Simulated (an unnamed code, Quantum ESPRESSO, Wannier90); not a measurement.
# Ballistic channels from Wannier functions: straight Zr chain, spacing 2.60 Å, part 2 of 5

Wanted: localised orbitals and the quantum conductance of this wire: straight Zr chain, spacing 2.60 Å.

Quantum ESPRESSO 7.5 and Wannier90 3.1.0; plane-wave DFT, PBE, GBRV ultrasoft pseudopotentials; cross-check by the unnamed code with PAW datasets.

So far. Step 2 (Ground state): The run needed 25 iterations to bring the estimated error under 1e-07 Ry.

## (4) Neighbour list from wannier90 -pp

Level of this step: maximally localised Wannier functions and ballistic conductance; plane-wave DFT, PBE, GBRV ultrasoft pseudopotentials (Wannier90).

The .win file sets projections and windows: states in the frozen window are kept exactly, the outer window gives room to disentangle.

wan.win reads:

```
num_wann = 9
num_bands = 21
num_iter = 200
num_print_cycles = 20
conv_tol = 1e-8
conv_window = 5
guiding_centres = true
dis_num_iter = 1500
dis_conv_tol = 1e-8
dis_win_min = -11.8783
dis_win_max = 8.1217
dis_froz_max = 0.6217
search_shells = 120
fermi_energy = -0.8783

transport = true
transport_mode = bulk
one_dim_axis = z
dist_cutoff = 18.1
dist_cutoff_mode = one_dim
tran_win_min = -4.0
tran_win_max = 2.0
tran_energy_step = 0.02

bands_plot = true
bands_num_points = 96
begin kpoint_path
G 0.0 0.0 0.0 Z 0.0 0.0 0.5
end kpoint_path

begin projections
Zr:s;p;d
end projections

begin unit_cell_cart
ang
  8.0000000000 0.0000000000 0.0000000000
  0.0000000000 8.0000000000 0.0000000000
  0.0000000000 0.0000000000 2.6000000000
end unit_cell_cart

begin atoms_frac
  Zr 0.0000000000 0.0000000000 0.0000000000
end atoms_frac

mp_grid = 1 1 14
begin kpoints
  0.0 0.0 0.0000000000
  0.0 0.0 0.0714285714
  0.0 0.0 0.1428571429
  0.0 0.0 0.2142857143
  0.0 0.0 0.2857142857
  0.0 0.0 0.3571428571
  0.0 0.0 0.4285714286
  0.0 0.0 0.5000000000
  0.0 0.0 0.5714285714
  0.0 0.0 0.6428571429
  0.0 0.0 0.7142857143
  0.0 0.0 0.7857142857
  0.0 0.0 0.8571428571
  0.0 0.0 0.9285714286
end kpoints
```

Command:

```bash
$ OMP_NUM_THREADS=1 wannier90.x -pp wan > wan.pp.log
```

Output:

```text
+---------------------------------------------------+
             |                                                   |
             |                   WANNIER90                       |
             |                                                   |
             +---------------------------------------------------+
             |                                                   |
             |        Welcome to the Maximally-Localized         |
             |        Generalized Wannier Functions code         |
             |                             |
             |                                                   |
             |                                                   |
             |  Wannier90 Developer Group:                       |
             |    Giovanni Pizzi    (EPFL)                       |
             |    Valerio Vitale    (Cambridge)                  |
             |    David Vanderbilt  (Rutgers University)         |
             |    Nicola Marzari    (EPFL)                       |
             |    Ivo Souza         (Universidad del Pais Vasco) |
             |    Arash A. Mostofi  (Imperial College London)    |
             |    Jonathan R. Yates (University of Oxford)       |
             |                                                   |
             |  For the full list of Wannier90 3.x authors,      |
             |  please check the code documentation and the      |
             |  README on the GitHub page of the code            |
             |                                                   |
             |                                                   |
             |  Please cite                                      |
             |                                                   |
             |  [ref] "Wannier90 as a community code:            |
             |        new features and applications",            |
             |        G. Pizzi et al., J. Phys. Cond. Matt. 32,  |
             |        165902 (2020).                             |
             |            |
             |                                                   |
             |  in any publications arising from the use of      |
             |  this code. For the method please cite            |
             |                                                   |
             |  [ref] "Maximally Localized Generalised Wannier   |
             |         Functions for Composite Energy Bands"     |
             |         N. Marzari and D. Vanderbilt              |
             |         Phys. Rev. B 56 12847 (1997)              |
             |                                                   |
             |  [ref] "Maximally Localized Wannier Functions     |
             |         for Entangled Energy Bands"               |
             |         I. Souza, N. Marzari and D. Vanderbilt    |
             |         Phys. Rev. B 65 035109 (2001)             |
             |                                                   |
             |                                                   |
             | Copyright (c) 1996-2020                           |
             |        The Wannier90 Developer Group and          |
             |        individual contributors                    |
             |                                                   |
             |      Release: 3.1.0        5th March    2020      |
             |                                                   |
             | This program is free software; you can            |
             | redistribute it and/or modify it under the terms  |
             | of the GNU General Public License as published by |
             | the Free Software Foundation; either version 2 of |
             | the License, or (at your option) any later version|
             |                                                   |
             | This program is distributed in the hope that it   |
             | will be useful, but WITHOUT ANY WARRANTY; without |
             | even the implied warranty of MERCHANTABILITY or   |
             | FITNESS FOR A PARTICULAR PURPOSE. See the GNU     |
             | General Public License for more details.          |
             |                                                   |
             | You should have received a copy of the GNU General|
             | Public License along with this program; if not,   |
             | write to the Free Software Foundation, Inc.,      |
             | 675 Mass Ave, Cambridge, MA 02139, USA.           |
             |                                                   |
             +---------------------------------------------------+
             +---------------------------------------------------+

 ******************************************************************************
 * -> Using CODATA 2006 constant values                                       *
 *    (                      *
 * -> Using Bohr value from CODATA                                            *
 ******************************************************************************

 Running in serial (with parallel executable)

                                    ------
                                    SYSTEM
                                    ------

                              Lattice Vectors (Ang)
                    a_1     8.000000   0.000000   0.000000
                    a_2     0.000000   8.000000   0.000000
                    a_3     0.000000   0.000000   2.600000

                   Unit Cell Volume:     166.40000  (Ang^3)

                        Reciprocal-Space Vectors (Ang^-1)
                    b_1     0.785398   0.000000   0.000000
                    b_2     0.000000   0.785398   0.000000
                    b_3     0.000000   0.000000   2.416610

 *----------------------------------------------------------------------------*
 |   Site       Fractional Coordinate          Cartesian Coordinate (Ang)     |
 +----------------------------------------------------------------------------+
 | Zr   1   0.00000   0.00000   0.00000   |    0.00000   0.00000   0.00000    |
 *----------------------------------------------------------------------------*
                                ------------
                                K-POINT GRID
                                ------------

             Grid size =  1 x  1 x 14      Total points =   14

 *---------------------------------- MAIN ------------------------------------*
 |  Number of Wannier Functions               :                 9             |
 |  Number of Objective Wannier Functions     :                 9             |
[...]
|  Write on-site energies <0n|H|0n> to file  :                 F             |
 |  Use guiding centre to control phases      :                 T             |
 |  Use phases for initial projections        :                 F             |
 |  Iterations before starting guiding centres:                 0             |
 |  Iterations between using guiding centres  :                 1             |
 *----------------------------------------------------------------------------*
 *------------------------------- DISENTANGLE --------------------------------*
 |  Using band disentanglement                :                 T             |
 |  Total number of iterations                :              1500             |
 |  Mixing ratio                              :             0.500             |
 |  Convergence tolerence                     :         1.000E-08             |
 |  Convergence window                        :                 3             |
 *----------------------------------------------------------------------------*
 *-------------------------------- PLOTTING ----------------------------------*
 |  Plotting interpolated bandstructure       :                 T             |
 |   Number of K-path sections                :                 1             |
 |   Divisions along first K-path section     :                96             |
 |   Output format                            :           gnuplot             |
 |   Output mode                              :               s-k             |
 *----------------------------------------------------------------------------*
 |   K-space path sections:                                                   |
 |    From: G       0.000  0.000  0.000     To: Z       0.000  0.000  0.500   |
 *----------------------------------------------------------------------------*
 *------------------------------- TRANSPORT ----------------------------------*
 |  Transport mode                            :              bulk             |
 |   Hamiltonian from external files          :                 F             |
 |   System extended in                       :                 z             |
 |   Centre of the unit cell to which WF are translated (fract. coords):      |
 |                                       0.000000,    0.000000,    0.000000   |
 |  Fermi energy (eV)                         :            -0.878             |
 *----------------------------------------------------------------------------*

 *---------------------------------- K-MESH ----------------------------------*
 +----------------------------------------------------------------------------+
 |                    Distance to Nearest-Neighbour Shells                    |
 |                    ------------------------------------                    |
 |          Shell             Distance (Ang^-1)          Multiplicity         |
 |          -----             -----------------          ------------         |
 |             1                   0.172615                      2            |
 |             2                   0.345230                      2            |
 |             3                   0.517845                      2            |
 |             4                   0.690460                      2            |
 |             5                   0.785398                      4            |
 |             6                   0.804143                      8            |
 |             7                   0.857924                      8            |
 |             8                   0.863075                      2            |
 |             9                   0.940752                      8            |
 |            10                   1.035690                      2            |
 |            11                   1.045746                      8            |
 |            12                   1.110721                      4            |
 |            13                   1.124054                      8            |
 |            14                   1.163136                      8            |
 |            15                   1.166940                      8            |
 |            16                   1.208305                      2            |
[...]
|           113                   2.914754                     16            |
 |           114                   2.920830                      8            |
 |           115                   2.922347                      8            |
 |           116                   2.929501                     16            |
 |           117                   2.934455                      2            |
 |           118                   2.960397                     16            |
 |           119                   2.976820                      8            |
 |           120                   2.987349                     16            |
 +----------------------------------------------------------------------------+
 | The b-vectors are chosen automatically                                     |
 | The following shells are used:   1,  5                                     |
 +----------------------------------------------------------------------------+
 |                        Shell   # Nearest-Neighbours                        |
 |                        -----   --------------------                        |
 |                          1               2                                 |
 |                          5               4                                 |
 +----------------------------------------------------------------------------+
 | Completeness relation is fully satisfied [Eq. (B1), PRB 56, 12847 (1997)]  |
 +----------------------------------------------------------------------------+
 |                  b_k Vectors (Ang^-1) and Weights (Ang^2)                  |
 |                  ----------------------------------------                  |
 |            No.         b_k(x)      b_k(y)      b_k(z)        w_b           |
 |            ---        --------------------------------     --------        |
 |             1         0.000000    0.000000    0.172615    16.780814        |
 |             2         0.000000    0.000000   -0.172615    16.780814        |
 |             3         0.785398    0.000000    0.000000     0.810569        |
 |             4         0.000000    0.785398    0.000000     0.810569        |
 |             5         0.000000   -0.785398    0.000000     0.810569        |
 |             6        -0.785398    0.000000    0.000000     0.810569        |
 +----------------------------------------------------------------------------+
 |                           b_k Directions (Ang^-1)                          |
 |                           -----------------------                          |
 |            No.           x           y           z                         |
 |            ---        --------------------------------                     |
 |             1         0.000000    0.000000    0.172615                     |
 |             2         0.785398    0.000000    0.000000                     |
 |             3         0.000000    0.785398    0.000000                     |
 +----------------------------------------------------------------------------+

 *============================================================================*

 Starting a new Wannier90 calculation ...

 Exiting... wan.nnkp written.
```

## (5) Overlaps and projections

pw2wannier90.x computes the overlaps between neighbouring k-points and the projections.

wan.p2w.in reads:

```
&inputpp
  prefix = 'nscf'
  outdir = './out'
  seedname = 'wan'
  write_mmn = .true.
  write_amn = .true.
  write_unk = .false.
/
```

Command:

```bash
$ OMP_NUM_THREADS=1 mpirun -n 2 pw2wannier90.x -in wan.p2w.in > wan.p2w.out
```

Output:

```text
[banner, memory and clock lines left out]
Program PW2WANNIER v.7.5 starts

          URL

     Reading nscf_save data

     ./out/nscf.save/

     IMPORTANT: XC functional enforced from input :
     Exchange-correlation= PBE
                           (   1   4   3   4   0   0   0)
     Any further DFT definition will be discarded
     Please, verify this is what you really want

     Check: negative core charge=   -0.000002

     negative rho (up, down):  6.139E-02 0.000E+00
     Reading collected, re-writing distributed wavefunctions

      Spin CASE ( default = unpolarized )

  Wannier mode is: standalone

  -----------------
  *** Reading nnkp
  -----------------

  Checking info from wannier.nnkp file

  - Real lattice is ok
  - Reciprocal lattice is ok
  - K-points are ok
  - Number of wannier functions is ok (  9)
  - All guiding functions are given

  Projections:
    0.000000    0.000000    0.000000  0  1  1    1.000000
    0.000000    0.000000    0.000000  1  1  1    1.000000
    0.000000    0.000000    0.000000  1  2  1    1.000000
    0.000000    0.000000    0.000000  1  3  1    1.000000
    0.000000    0.000000    0.000000  2  1  1    1.000000
    0.000000    0.000000    0.000000  2  2  1    1.000000
    0.000000    0.000000    0.000000  2  3  1    1.000000
    0.000000    0.000000    0.000000  2  4  1    1.000000
    0.000000    0.000000    0.000000  2  5  1    1.000000

  Reading data about k-point neighbours

  All neighbours are found

  Opening pp-files

  *** Compute  A projections

  Number of local k points =       14
       1       2       3       4       5       6       7       8       9      10
      11      12      13      14
  AMN calculated

  ---------------
  *** Compute  M
  ---------------

  Number of local k points =       14
       1       2       3       4       5       6       7       8       9      10
      11      12      13      14
  MMN calculated

  *** Orbital terms are not computed

  *** SHC terms are not computed

  ----------------
  *** Write bands
  ----------------

  *** Plot info is not printed

  *** Parity info is not printed

  ------------
  *** Stop pp
  ------------

     Internal routines:
```

[end of part 2 of 5]

[Logs are printed without paths, hosts, clocks, repeated set-up lines and the standing remarks that a program may print on its own settings, such as how far it seeks lower states.]

[Hosts, paths, dates, database ids (printed as entryN), source tags and the programs' standing remarks are cut or masked in the printed files.]

[Maps of the electrostatic potential energy from the unnamed code leave out the sawtooth potential of an applied field or a dipole correction, so their vacuum need not be flat; planar profiles and work functions include it.]
